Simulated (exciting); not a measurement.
**CdSe (Cadmoselite): the Cd L₃ edge from the Bethe–Salpeter equation**

Aim: the Cd L₃ absorption edge of CdSe (Cadmoselite) with the electron–hole interaction treated explicitly, and what each term of the kernel does.

Calculated with exciting sodium; X-ray absorption, core-level Bethe-Salpeter equation, exchange and statically screened direct term, Tamm-Dancoff, all-electron LAPW+lo PBE.

The database entry behind the starting cell differs from later determinations by our own check (inner coordinate of an old entry), so it need not match the best structure at ambient conditions.

### Step 1. Starting point

Symmetry: P6_3mc, No. 186, hexagonal system. Conventional cell: a = 4.300 Å, b = 4.300 Å, c = 7.020 Å, α = 90.00°, β = 90.00°, γ = 120.00°. Nearest to Cd lie 4 Se at 2.61 to 2.70 Å. Nearest to Se lie 4 Cd at 2.61 to 2.70 Å. Farther neighbours and most contacts between anions are not listed.

Structure file:

```xyz
4
Lattice="4.3000 0.0000 0.0000 -2.1500 3.7239 0.0000 0.0000 0.0000 7.0200" Properties=species:S:1:pos:R:3 pbc="T T T"
Cd    2.1500    1.2413    3.5100
Cd    0.0000    2.4826    0.0000
Se    2.1500    1.2413    6.2127
Se    0.0000    2.4826    2.7027
```

Differences between curves are given as r.m.s. difference over r.m.s. height.

### Step 2. The self-consistent potential

The species files are the program's own, with muffin-tin radii set in the input.

input.xml

```
<input>
  <title>CdSe</title>
  <structure speciespath="." autormt="false" epslat="1.0e-5">
    <crystal>
      <basevect>8.1258223344 0.0000000000 0.0000000000</basevect>
      <basevect>-4.0629111672 7.0371685683 0.0000000000</basevect>
      <basevect>0.0000000000 0.0000000000 13.2658773924</basevect>
    </crystal>
    <species speciesfile="Cd.xml" rmt="2.300">
      <atom coord="0.6666666667 0.3333333333 0.5000000000"/>
      <atom coord="0.3333333333 0.6666666667 0.0000000000"/>
    </species>
    <species speciesfile="Se.xml" rmt="2.300">
      <atom coord="0.6666666667 0.3333333333 0.8850000000"/>
      <atom coord="0.3333333333 0.6666666667 0.3850000000"/>
    </species>
  </structure>
  <groundstate do="fromscratch" xctype="GGA_PBE" ngridk="4 4 2" rgkmax="7" gmaxvr="14" nempty="8" swidth="0.001" maxscl="100" epsengy="1e-5"/>
</input>
```

Command:

```bash
$ OMP_NUM_THREADS=1 mpirun -n 4 exciting
```

The log of the run:

```text
EXCITING SODIUM started
********************************************************************************
* Ground-state run starting from atomic densities                              *
********************************************************************************
+ Starting initialization                                                      +
 Lattice vectors (cartesian) :
      8.1258223344      0.0000000000      0.0000000000
     -4.0629111672      7.0371685683      0.0000000000
      0.0000000000      0.0000000000     13.2658773924
 Reciprocal lattice vectors (cartesian) :
      0.7732368551      0.4464285065     -0.0000000000
      0.0000000000      0.8928570129      0.0000000000
      0.0000000000     -0.0000000000      0.4736351107
 Unit cell volume                           :     758.5797686436
 Brillouin zone volume                      :       0.3269929198
 Species :    1 (Cd)
     parameters loaded from                 :    Cd.xml
     name                                   :    cadmium
     nuclear charge                         :     -48.00000000
     electronic charge                      :      48.00000000
     atomic mass                            :  204912.71750000
     muffin-tin radius                      :       2.30000000
     # of radial points in muffin-tin       :     400
     atomic positions (lattice) :
       1 :   0.00000000  0.00000000  0.00000000
       2 :   0.66666667  0.33333333  0.50000000
 Species :    2 (Se)
     parameters loaded from                 :    Se.xml
     name                                   :    selenium
     nuclear charge                         :     -34.00000000
     electronic charge                      :      34.00000000
     atomic mass                            :  143935.27480000
     muffin-tin radius                      :       2.30000000
     # of radial points in muffin-tin       :     350
     atomic positions (lattice) :
       1 :   0.00000000  0.00000000  0.38500000
       2 :   0.66666667  0.33333333  0.88500000
 Total number of atoms per unit cell        :       4
 Spin treatment                             :    spin-unpolarised
 Number of Bravais lattice symmetries       :      24
 Number of crystal symmetries               :      12
 k-point grid                               :       4    4    2
 Total number of k-points                   :       8
 k-point set is reduced with crystal symmetries
 R^MT_min * |G+k|_max (rgkmax)              :       7.00000000
 Species with R^MT_min                      :       1 (Cd)
 Maximum |G+k| for APW functions            :       3.04347826
 Maximum |G| for potential and density      :      14.00000000
 G-vector grid sizes                        :      40    40    60
 Total number of G-vectors                  :   35147
 Maximum angular momentum used for
     APW functions                          :       8
     computing H and O matrix elements      :       8
     potential and density                  :       8
     inner part of muffin-tin               :       2
 Total nuclear charge                       :    -164.00000000
 Total electronic charge                    :     164.00000000
 Total core charge                          :      96.00000000
 Total valence charge                       :      68.00000000
 Number of empty states                     :       8
 Total number of valence states             :      43
 Maximum Hamiltonian size                   :     425
 Maximum number of plane-waves              :     373
 Total number of local-orbitals             :      52
 Exchange-correlation type                  :      20
     Perdew-Burke-Ernzerhof, Phys. Rev. Lett. 77, 3865 (1996)
     Generalised gradient approximation (GGA)
 Smearing scheme                            :    Gaussian
 Smearing width                             :       0.00100000
 Using multisecant Broyden potential mixing
+ Ending initialization                                                        +
********************************************************************************
* Groundstate module started                                                   *
********************************************************************************
 Output level for this task is set to normal
+ Self-consistent loop started                                                 +
 Density and potential initialised from atomic data
+ SCF iteration number :    1                                                  +
 Total energy                               :    -16050.18959250
 _______________________________________________________________
 Fermi energy                               :         0.11627161
 Kinetic energy                             :     16714.54559757
 Coulomb energy                             :    -32279.03130157
 Exchange energy                            :      -477.22700574
 Correlation energy                         :        -8.47688276
 DOS at Fermi energy (states/Ha/cell)       :         0.00000000
 Electron charges :
     core                                   :        96.00000000
     core leakage                           :         0.00265104
     valence                                :        68.00000000
     interstitial                           :         7.37219018
     charge in muffin-tin spheres :
                  atom     1    Cd          :        45.83352676
                  atom     2    Cd          :        45.83352676
                  atom     3    Se          :        32.48037815
                  atom     4    Se          :        32.48037815
     total charge in muffin-tins            :       156.62780982
     total charge                           :       164.00000000
 Estimated fundamental gap                  :         0.04188123
        valence-band maximum at    1      0.0000  0.0000  0.0000
     conduction-band minimum at    1      0.0000  0.0000  0.0000
[... further iterations ...]
| Convergence targets achieved. Performing final SCF iteration                 +
 Total energy                               :    -16052.58344800
 _______________________________________________________________
 Fermi energy                               :         0.11249613
 Kinetic energy                             :     16711.06683121
 Coulomb energy                             :    -32277.99214258
 Exchange energy                            :      -477.17793256
 Correlation energy                         :        -8.48020407
 DOS at Fermi energy (states/Ha/cell)       :         0.00000000
 Electron charges :
     core                                   :        96.00000000
     core leakage                           :         0.00259996
     valence                                :        68.00000000
     interstitial                           :         7.58049871
     charge in muffin-tin spheres :
                  atom     1    Cd          :        45.96391957
                  atom     2    Cd          :        45.96391957
                  atom     3    Se          :        32.24583107
                  atom     4    Se          :        32.24583107
     total charge in muffin-tins            :       156.41950129
     total charge                           :       164.00000000
 Estimated fundamental gap                  :         0.02432042
        valence-band maximum at    1      0.0000  0.0000  0.0000
     conduction-band minimum at    1      0.0000  0.0000  0.0000
+ Self-consistent loop stopped                                                 +
 STATE.OUT is written
********************************************************************************
* Groundstate module stopped                                                   *
********************************************************************************
 Total time spent (seconds)                 :        40.70
| EXCITING SODIUM stopped                                                      =
```

The job ended after 42 s (4 MPI ranks of Intel Xeon at 2.70GHz, shared host).

The mesh shows a gap of 0.66 eV. Core levels (Dirac, from the valence top):

```
atom  level  energy (eV)
  Cd  2s1/2      -3930.6
  Cd  2p1/2      -3658.8
  Cd  2p3/2      -3466.3
  Cd  3s1/2       -729.2
  Cd  3p1/2       -620.4
  Cd  3p3/2       -586.0
  Cd  3d3/2       -393.3
  Cd  3d5/2       -386.3
  Cd  4s1/2       -101.7
```

### Step 3. A richer basis for the empty states

Each species file gets more local orbitals, built from u and its energy derivative at 0.15 Ha and u at 0.9 Ha.

input.xml is that of step 2.

SPECIES.xml, added lines

```
<lo l="L">  <!-- L = 0, 1, 2 -->
  <wf matchingOrder="0" trialEnergy="0.1500" searchE="false"/>
  <wf matchingOrder="1" trialEnergy="0.1500" searchE="false"/>
  <wf matchingOrder="0" trialEnergy="0.9000" searchE="false"/>
</lo>
```

Command:

```bash
$ OMP_NUM_THREADS=1 mpirun -n 4 exciting
```

The log of the run:

```text
EXCITING SODIUM started
********************************************************************************
* Ground-state run starting from atomic densities                              *
********************************************************************************
+ Starting initialization                                                      +
[... lattice and species ...]
 Spin treatment                             :    spin-unpolarised
 Number of Bravais lattice symmetries       :      24
[...]
valence-band maximum at    1      0.0000  0.0000  0.0000
     conduction-band minimum at    1      0.0000  0.0000  0.0000
+ Self-consistent loop stopped                                                 +
 STATE.OUT is written
********************************************************************************
* Groundstate module stopped                                                   *
********************************************************************************
 Total time spent (seconds)                 :        41.44
| EXCITING SODIUM stopped                                                      =
[key lines of the parts left out:]
Total energy                               :    -16052.58439420
Fermi energy                               :         0.11286318
```

The job ended after 44 s (4 MPI ranks).

Against the first ground state the total energy moves by -6 meV an atom and the gap by 0.00 eV.

[end of part 1 of 3]

[Banner, clock and machine lines of the logs are left out without a mark of their own.]

[Logs are printed without paths, hosts, clocks, repeated set-up lines and the standing remarks that a program may print on its own settings, such as how far it seeks lower states.]

[Hosts, paths, dates, database ids (printed as entryN), source tags and the programs' standing remarks are cut or masked in the printed files.]
